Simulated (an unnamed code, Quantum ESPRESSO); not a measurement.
# 1T-ZrSeTe, 1 layer: simulated STM images, part 2 of 4

Aim: filled- and empty-state images of 1T-ZrSeTe, 1 layer in the Tersoff-Hamann picture.

Quantum ESPRESSO 7.5; plane-wave DFT, PBE, GBRV ultrasoft pseudopotentials; geometry and cross-check by the unnamed code with PAW datasets.

So far. Step 2 (Geometry from the unnamed code): The relaxation lowers the energy by 50 meV an atom.

### Step 3. Ground state

The faces differ, yet the run goes without a dipole correction: the window maps sit close to the surface, but its vacuum levels are no clean work functions.

Level of this step: plane-wave DFT, PBE, GBRV ultrasoft pseudopotentials (Quantum ESPRESSO 7.5).

The input, scf.in:

```
&control
  prefix = 'scf'
  outdir = './out'
  pseudo_dir = './pseudo'
  calculation = 'scf'
  tprnfor = .true.
/
&system
  ibrav = 0
  nat = 3
  ntyp = 3
  ecutwfc = 40
  ecutrho = 200
  occupations = 'smearing'
  smearing = 'gaussian'
  degauss = 0.01
/
&electrons
  conv_thr = 1e-07
  mixing_beta = 0.4
  electron_maxstep = 120
  mixing_mode = 'local-TF'
/
ATOMIC_SPECIES
  Te  127.6000  te_pbe_v1.uspp.F.UPF
  Zr  91.2240  zr_pbe_v1.uspp.F.UPF
  Se  78.9710  se_pbe_v1.uspp.F.UPF
CELL_PARAMETERS angstrom
  3.88499999999853 0.00000000000000 0.00000000000000
  -1.94249999999927 3.36450869370127 0.00000000000000
  0.00000000000000 0.00000000000000 19.62198496700000
ATOMIC_POSITIONS crystal
  Te  0.666666666667 0.333333333333 0.413083790537
  Zr  0.000000000000 -0.000000000000 0.509351027381
  Se  0.333333333333 0.666666666667 0.584872007682
K_POINTS automatic
  12 12 1 0 0 0
```

Run with:

```console
$ OMP_NUM_THREADS=1 mpirun -n 4 pw.x -nk 4 -in scf.in > scf.out
```

The program printed:

```text
Program PWSCF v.7.5 starts
[citation notice left out]

     Parallel version (MPI & OpenMP), running on       4 processor cores
     Number of MPI processes:                 4
     Threads/MPI process:                     1

     MPI processes distributed on     1 nodes
[...]
Current dimensions of program PWSCF are:
     Max number of different atomic species (ntypx) = 10
     Max number of k-points (npk) =  40000
     Max angular momentum in pseudopotentials (lmaxx) =  4
     Message from routine setup:
     using ibrav=0 with symmetry is DISCOURAGED, use correct ibrav instead

     K-points division:     npool     =       4
     Subspace diagonalization in iterative solution of the eigenvalue problem:
     a serial algorithm will be used

     G-vector sticks info
     --------------------
     sticks:   dense  smooth     PW     G-vecs:    dense   smooth      PW
     Sum         745     595    169                82859    59183    9417

     Using Slab Decomposition

     bravais-lattice index     =            0
     lattice parameter (alat)  =       7.3416  a.u.
     unit-cell volume          =    1730.8212 (a.u.)^3
     number of atoms/cell      =            3
     number of atomic types    =            3
     number of electrons       =        24.00
     number of Kohn-Sham states=           16
     kinetic-energy cutoff     =      40.0000  Ry
     charge density cutoff     =     200.0000  Ry
     scf convergence threshold =      1.0E-07
     mixing beta               =       0.4000
     number of iterations used =            8  local-TF  mixing
     Exchange-correlation= SLA  PW   PBE  PBE
                           (   1   4   3   4   0   0   0)

     celldm(1)=   7.341586  celldm(2)=   0.000000  celldm(3)=   0.000000
     celldm(4)=   0.000000  celldm(5)=   0.000000  celldm(6)=   0.000000

     crystal axes: (cart. coord. in units of alat)
               a(1) = (   1.000000   0.000000   0.000000 )
               a(2) = (  -0.500000   0.866025   0.000000 )
               a(3) = (   0.000000   0.000000   5.050704 )

     reciprocal axes: (cart. coord. in units 2 pi/alat)
               b(1) = (  1.000000  0.577350 -0.000000 )
               b(2) = (  0.000000  1.154701  0.000000 )
               b(3) = (  0.000000 -0.000000  0.197992 )

     PseudoPot. # 1 for Te read from file:
     ./pseudo/te_pbe_v1.uspp.F.UPF
     Pseudo is Ultrasoft + core correction, Zval =  6.0
     Generated by new atomic code, or converted to UPF format
     Using radial grid of  891 points,  5 beta functions with:
                l(1) =   0
                l(2) =   0
                l(3) =   1
                l(4) =   1
                l(5) =   2
     Q(r) pseudized with  6 coefficients,  rinner =    1.800   1.800   1.800
                                                       1.800   1.800

     PseudoPot. # 2 for Zr read from file:
     ./pseudo/zr_pbe_v1.uspp.F.UPF
     Pseudo is Ultrasoft + core correction, Zval = 12.0
     Generated by new atomic code, or converted to UPF format
     Using radial grid of  887 points,  6 beta functions with:
                l(1) =   0
                l(2) =   0
                l(3) =   1
                l(4) =   1
                l(5) =   2
                l(6) =   2
     Q(r) pseudized with  6 coefficients,  rinner =    1.200   1.200   1.200
                                                       1.200   1.200

     PseudoPot. # 3 for Se read from file:
     ./pseudo/se_pbe_v1.uspp.F.UPF
     Pseudo is Ultrasoft + core correction, Zval =  6.0
     Generated by new atomic code, or converted to UPF format
     Using radial grid of  877 points,  6 beta functions with:
                l(1) =   0
                l(2) =   0
                l(3) =   1
                l(4) =   1
                l(5) =   2
                l(6) =   2
     Q(r) pseudized with  8 coefficients,  rinner =    1.300   1.300   1.300
                                                       1.300   1.300

     atomic species   valence    mass     pseudopotential
     Te                6.00   127.60000     Te( 1.00)
     Zr               12.00    91.22400     Zr( 1.00)
     Se                6.00    78.97100     Se( 1.00)

      6 Sym. Ops. (no inversion) found

   Cartesian axes

     site n.     atom                  positions (alat units)
         1        Te     tau(   1) = (   0.5000000   0.2886751   2.0863639  )
         2        Zr     tau(   2) = (   0.0000000   0.0000000   2.5725813  )
         3        Se     tau(   3) = (  -0.0000000   0.5773503   2.9540154  )

     number of k points=    19  Gaussian smearing, width (Ry)=  0.0100
                       cart. coord. in units 2pi/alat
        k(    1) = (   0.0000000   0.0000000   0.0000000), wk =   0.0138889
        k(    2) = (   0.0000000   0.0962250   0.0000000), wk =   0.0833333
        k(    3) = (   0.0000000   0.1924501   0.0000000), wk =   0.0833333
        k(    4) = (   0.0000000   0.2886751   0.0000000), wk =   0.0833333
        k(    5) = (   0.0000000   0.3849002   0.0000000), wk =   0.0833333
        k(    6) = (   0.0000000   0.4811252   0.0000000), wk =   0.0833333
        k(    7) = (   0.0000000  -0.5773503   0.0000000), wk =   0.0416667
        k(    8) = (   0.0833333   0.1443376   0.0000000), wk =   0.0833333
        k(    9) = (   0.0833333   0.2405626   0.0000000), wk =   0.1666667
        k(   10) = (   0.0833333   0.3367877   0.0000000), wk =   0.1666667
[...]
k(   19) = (   0.3333333   0.5773503   0.0000000), wk =   0.0277778

     Dense  grid:    82859 G-vectors     FFT dimensions: (  36,  36, 180)

     Smooth grid:    59183 G-vectors     FFT dimensions: (  30,  30, 150)

     Initial potential from superposition of free atoms

     starting charge      23.9976, renormalised to      24.0000

     negative rho (up, down):  5.996E-02 0.000E+00
     Starting wfcs are   21 randomized atomic wfcs

     Self-consistent Calculation

     iteration #  1     ecut=    40.00 Ry     beta= 0.40
     Davidson diagonalization with overlap
     ethr =  1.00E-02,  avg # of iterations =  2.0

     Threshold (ethr) on eigenvalues was too large:
     Diagonalizing with lowered threshold

     Davidson diagonalization with overlap
     ethr =  3.56E-04,  avg # of iterations =  2.0

     negative rho (up, down):  5.963E-02 0.000E+00

     total energy              =    -169.51242367 Ry
     estimated scf accuracy    <       0.09316223 Ry

     iteration #  2     ecut=    40.00 Ry     beta= 0.40
[...]
negative rho (up, down):  6.025E-02 0.000E+00

[...]
total energy              =    -169.49856239 Ry
     estimated scf accuracy    <       0.05009180 Ry

     iteration #  3     ecut=    40.00 Ry     beta= 0.40
[...]
negative rho (up, down):  6.159E-02 0.000E+00

[...]
total energy              =    -169.50227148 Ry
     estimated scf accuracy    <       0.01141841 Ry

     iteration #  4     ecut=    40.00 Ry     beta= 0.40
[...]
negative rho (up, down):  6.215E-02 0.000E+00

[...]
total energy              =    -169.50204941 Ry
     estimated scf accuracy    <       0.00338851 Ry

     iteration #  5     ecut=    40.00 Ry     beta= 0.40
[...]
negative rho (up, down):  6.106E-02 0.000E+00

[...]
total energy              =    -169.50209458 Ry
     estimated scf accuracy    <       0.00114881 Ry

     iteration #  6     ecut=    40.00 Ry     beta= 0.40
[...]
negative rho (up, down):  6.151E-02 0.000E+00

[...]
total energy              =    -169.50198380 Ry
     estimated scf accuracy    <       0.00164995 Ry

     iteration #  7     ecut=    40.00 Ry     beta= 0.40
[...]
negative rho (up, down):  6.212E-02 0.000E+00

[...]
total energy              =    -169.50219606 Ry
     estimated scf accuracy    <       0.00030020 Ry

     iteration #  8     ecut=    40.00 Ry     beta= 0.40
[...]
negative rho (up, down):  6.313E-02 0.000E+00

[...]
total energy              =    -169.50221742 Ry
     estimated scf accuracy    <       0.00011412 Ry

     iteration #  9     ecut=    40.00 Ry     beta= 0.40
[...]
negative rho (up, down):  6.212E-02 0.000E+00

[...]
total energy              =    -169.50226397 Ry
     estimated scf accuracy    <       0.00003951 Ry

     iteration # 10     ecut=    40.00 Ry     beta= 0.40
[...]
negative rho (up, down):  6.209E-02 0.000E+00

[...]
total energy              =    -169.50227689 Ry
     estimated scf accuracy    <       0.00000340 Ry

     iteration # 11     ecut=    40.00 Ry     beta= 0.40
[...]
negative rho (up, down):  6.187E-02 0.000E+00

[...]
total energy              =    -169.50228011 Ry
     estimated scf accuracy    <       0.00000379 Ry

     iteration # 12     ecut=    40.00 Ry     beta= 0.40
[...]
negative rho (up, down):  6.189E-02 0.000E+00

[...]
total energy              =    -169.50228094 Ry
     estimated scf accuracy    <       0.00000104 Ry

     iteration # 13     ecut=    40.00 Ry     beta= 0.40
[...]
negative rho (up, down):  6.190E-02 0.000E+00

[...]
End of self-consistent calculation

          k = 0.0000 0.0000 0.0000 (  7425 PWs)   bands (ev):

   -50.5467 -28.5629 -28.5072 -28.5072 -13.8839 -11.9038  -5.0708  -3.5166
    -3.5166  -2.3402  -0.5034  -0.5034  -0.0662  -0.0662   0.4332   3.1792

          k = 0.0000 0.0962 0.0000 (  7429 PWs)   bands (ev):

   -50.5461 -28.5609 -28.5165 -28.5093 -13.8457 -11.8652  -4.9889  -3.7295
    -3.4945  -2.1718  -1.2091  -0.8673   0.0366   0.3108   0.6586   2.6905

          k = 0.0000 0.1925 0.0000 (  7411 PWs)   bands (ev):

   -50.5445 -28.5562 -28.5410 -28.5149 -13.7428 -11.7502  -4.7638  -4.0981
    -3.4473  -2.3677  -1.8680  -1.2924  -0.0964   0.7536   0.9349   2.2702

          k = 0.0000 0.2887 0.0000 (  7407 PWs)   bands (ev):

   -50.5424 -28.5777 -28.5460 -28.5225 -13.6066 -11.5663  -4.5922  -4.2826
    -3.4205  -3.3205  -1.9518  -1.5773  -0.3371   1.0371   1.1020   2.3852

          k = 0.0000 0.3849 0.0000 (  7391 PWs)   bands (ev):

   -50.5402 -28.6116 -28.5384 -28.5301 -13.4769 -11.3411  -4.8871  -4.2262
    -3.7338  -3.4431  -2.2667  -1.7073  -0.5406   1.1857   1.3098   2.8686

          k = 0.0000 0.4811 0.0000 (  7376 PWs)   bands (ev):

   -50.5387 -28.6364 -28.5357 -28.5327 -13.3870 -11.1403  -5.3143  -4.3281
    -3.5900  -3.4889  -2.5324  -1.7401  -0.6522   1.2771   1.5271   3.2277

[...]
the Fermi energy is    -0.7293 ev

!    total energy              =    -169.50228103 Ry
     estimated scf accuracy    <       0.00000003 Ry
     smearing contrib. (-TS)   =      -0.00040228 Ry
     internal energy E=F+TS    =    -169.50187875 Ry

     The total energy is F=E-TS. E is the sum of the following terms:
     one-electron contribution =    -589.25634925 Ry
     hartree contribution      =     295.23937840 Ry
     xc contribution           =     -61.91154724 Ry
     ewald contribution        =     186.42663934 Ry

     convergence has been achieved in  13 iterations

     negative rho (up, down):  6.190E-02 0.000E+00

     Forces acting on atoms (cartesian axes, Ry/au):

     atom    1 type  1   force =     0.00000000   -0.00000000    0.00027036
     atom    2 type  2   force =     0.00000000    0.00000000   -0.00052042
     atom    3 type  3   force =     0.00000000    0.00000000    0.00025005

     Total force =     0.000638     Total SCF correction =     0.000281
     SCF correction compared to forces is large: reduce conv_thr to get better values

[...]
=------------------------------------------------------------------------------=
   JOB DONE.
=------------------------------------------------------------------------------=
```

This step gave:

* free energy: -2306.1960 eV
* energy at zero smearing: -2306.1933 eV
* Fermi energy: -0.7293 eV

Routines nest. By routine:

```csv
routine,calls
PWSCF,1
electrons,1
c_bands,14
cegterg,70
h_psi,244
fftw,6566
vloc_psi,244
mix_rho,14
sum_band,14
ffts,1504
newd,14
init_run,1
v_of_rho,14
calbec,334
```

### Step 4. Potential by pp.x

The electrostatic potential (plot_num = 11) is written and averaged over planes.

The input, pot.in:

```
&inputpp
  prefix = 'scf'
  outdir = './out'
  filplot = 'pot.dat'
  plot_num = 11
/
```

Run with:

```console
$ OMP_NUM_THREADS=1 mpirun -n 4 pp.x -in pot.in > pot.out
```

The program printed:

```text
[banner, memory and clock lines left out]
Program POST-PROC v.7.5 starts

          URL

     ./out/scf.save/

     IMPORTANT: XC functional enforced from input :
     Exchange-correlation= PBE
                           (   1   4   3   4   0   0   0)
     Any further DFT definition will be discarded
     Please, verify this is what you really want

     negative rho (up, down):  6.190E-02 0.000E+00

     Calling punch_plot, plot_num =  11
     Writing data to file  pot.dat
     Message from routine chdens:
     namelist plot not found or invalid, exiting
```

Read from the output:

```
slope of the potential above                                          : -0.002937 eV/Å
upper vacuum line continued to the top atoms, over the Fermi level    : 4.929 eV
slope of the potential below                                          : -0.003005 eV/Å
lower vacuum line continued to the bottom atoms, over the Fermi level : 4.881 eV
```

Electrostatic potential energy of an electron; zero at the Fermi level. Table of potential energy, planar mean by z:

z (Å), potential energy, planar mean (eV) and a bar from the least value:
```
      0.0        4.9 ###################
      0.5        4.9 ###################
      1.0        4.9 ###################
      1.5        4.9 ###################
      2.0        4.9 ###################
      2.5        4.9 ###################
      3.0        4.9 ###################
      3.5        4.9 ###################
      4.0        4.9 ###################
      4.5        4.9 ###################
      5.0        4.9 ###################
      5.5        4.9 ###################
      6.0        4.7 ###################
      6.5        4.3 ##################
      7.0        2.5 #################
      7.5        6.6 ####################
      8.0       18.4 ##############################
      8.5       11.8 #########################
      9.0       -2.0 #############
      9.5       -9.5 #######
     10.0      -18.3 
     10.5      -10.2 #######
     11.0       -7.8 #########
     11.5      -11.2 ######
     12.0       -3.2 ############
     12.5        3.1 #################
     13.0        4.5 ###################
     13.5        4.8 ###################
     14.0        4.9 ###################
     14.5        4.9 ###################
     15.0        4.9 ###################
     15.5        4.9 ###################
     16.0        4.9 ###################
     16.5        4.9 ###################
     17.0        4.9 ###################
     17.5        4.9 ###################
     18.0        4.9 ###################
     18.5        4.9 ###################
     19.0        4.9 ###################
     19.5        4.9 ###################
```

A straight line through the vacuum has a slope of 3 meV/Å; the tail of the density may enter that fit.

### Step 5. Non-self-consistent run on a denser mesh

An energy window needs more k-points and empty bands than the ground state, and tightly converged tails in the vacuum.

nscf.in is the input of step 3 with these lines changed:

```diff
@@ -1,7 +1,6 @@
 &control
-  prefix = 'scf'
+  prefix = 'nscf'
   outdir = './out'
   pseudo_dir = './pseudo'
-  calculation = 'scf'
-  tprnfor = .true.
+  calculation = 'nscf'
 /
@@ -16,5 +15,6 @@
   degauss = 0.01
+  nbnd = 19
 /
 &electrons
-  conv_thr = 1e-07
+  conv_thr = 1e-09
   mixing_beta = 0.4
@@ -22,2 +22,3 @@
   mixing_mode = 'local-TF'
+  diago_full_acc = .true.
 /
@@ -36,2 +37,2 @@
 K_POINTS automatic
-  12 12 1 0 0 0
+  18 18 1 0 0 0
```

Run with:

```console
$ cp -r out/scf.save out/nscf.save
$ cp out/scf.xml out/nscf.xml
$ OMP_NUM_THREADS=1 mpirun -n 4 pw.x -nk 1 -in nscf.in > nscf.out
```

The program printed:

```text
[banner, memory and clock lines left out]
Program PWSCF v.7.5 starts
[citation notice left out]

[...]
Message from routine setup:
[...]
bravais-lattice index     =            0
     lattice parameter (alat)  =       7.3416  a.u.
     unit-cell volume          =    1730.8212 (a.u.)^3
     number of atoms/cell      =            3
     number of atomic types    =            3
     number of electrons       =        24.00
     number of Kohn-Sham states=           19
     kinetic-energy cutoff     =      40.0000  Ry
     charge density cutoff     =     200.0000  Ry
     Exchange-correlation= SLA  PW   PBE  PBE
                           (   1   4   3   4   0   0   0)

[...]
PseudoPot. # 1 for Te read from file:
     ./pseudo/te_pbe_v1.uspp.F.UPF
     Pseudo is Ultrasoft + core correction, Zval =  6.0
     Generated by new atomic code, or converted to UPF format
     Using radial grid of  891 points,  5 beta functions with:
                l(1) =   0
                l(2) =   0
                l(3) =   1
                l(4) =   1
                l(5) =   2
     Q(r) pseudized with  6 coefficients,  rinner =    1.800   1.800   1.800
                                                       1.800   1.800

     PseudoPot. # 2 for Zr read from file:
     ./pseudo/zr_pbe_v1.uspp.F.UPF
     Pseudo is Ultrasoft + core correction, Zval = 12.0
     Generated by new atomic code, or converted to UPF format
     Using radial grid of  887 points,  6 beta functions with:
                l(1) =   0
                l(2) =   0
                l(3) =   1
                l(4) =   1
                l(5) =   2
                l(6) =   2
     Q(r) pseudized with  6 coefficients,  rinner =    1.200   1.200   1.200
                                                       1.200   1.200

     PseudoPot. # 3 for Se read from file:
     ./pseudo/se_pbe_v1.uspp.F.UPF
     Pseudo is Ultrasoft + core correction, Zval =  6.0
     Generated by new atomic code, or converted to UPF format
     Using radial grid of  877 points,  6 beta functions with:
                l(1) =   0
                l(2) =   0
                l(3) =   1
                l(4) =   1
                l(5) =   2
                l(6) =   2
     Q(r) pseudized with  8 coefficients,  rinner =    1.300   1.300   1.300
                                                       1.300   1.300

     atomic species   valence    mass     pseudopotential
     Te                6.00   127.60000     Te( 1.00)
     Zr               12.00    91.22400     Zr( 1.00)
     Se                6.00    78.97100     Se( 1.00)

      6 Sym. Ops. (no inversion) found

[...]
number of k points=    37  Gaussian smearing, width (Ry)=  0.0100
[...]
Dense  grid:    82859 G-vectors     FFT dimensions: (  36,  36, 180)

     Smooth grid:    59183 G-vectors     FFT dimensions: (  30,  30, 150)

     The potential is recalculated from file :
     ./out/nscf.save/charge-density

     negative rho (up, down):  6.190E-02 0.000E+00
     Starting wfcs are   21 randomized atomic wfcs

     Band Structure Calculation
     Davidson diagonalization with overlap

     ethr =  4.17E-12,  avg # of iterations = 88.9

     End of band structure calculation

          k = 0.0000 0.0000 0.0000 (  7425 PWs)   bands (ev):

   -50.5434 -28.5600 -28.5041 -28.5041 -13.8831 -11.9034  -5.0698  -3.5151
    -3.5151  -2.3397  -0.5027  -0.5027  -0.0639  -0.0639   0.4348   3.0153
     3.1806   3.1806   3.8203

          k = 0.0000 0.0642 0.0000 (  7445 PWs)   bands (ev):

   -50.5432 -28.5591 -28.5083 -28.5050 -13.8658 -11.8862  -5.0331  -3.6204
    -3.5049  -2.2521  -0.8912  -0.7108   0.0331   0.1505   0.5504   2.8748
     3.1472   3.2075   3.8746

[...]
the Fermi energy is    -0.7090 ev
     (compare with:    -0.7293 eV, computed in scf)

[...]
```

This step gave:

```
Fermi energy : -0.709 eV
```

Routines nest. By routine:

```csv
routine,calls
PWSCF,1
electrons,1
c_bands,1
cegterg,183
h_psi,3508
vloc_psi,3508
fftw,89102
h_psi:calbec,3508
calbec,3508
add_vuspsi,3508
s_psi,3508
cdiaghg,3325
init_run,1
g_psi,3288
```

(Part 2 of 4 ends here.)

[Logs are printed without paths, hosts, clocks, repeated set-up lines and the standing remarks that a program may print on its own settings, such as how far it seeks lower states.]

[Hosts, paths, dates, database ids (printed as entryN), source tags and the programs' standing remarks are cut or masked in the printed files.]

[Maps of the electrostatic potential energy from the unnamed code leave out the sawtooth potential of an applied field or a dipole correction, so their vacuum need not be flat; planar profiles and work functions include it.]
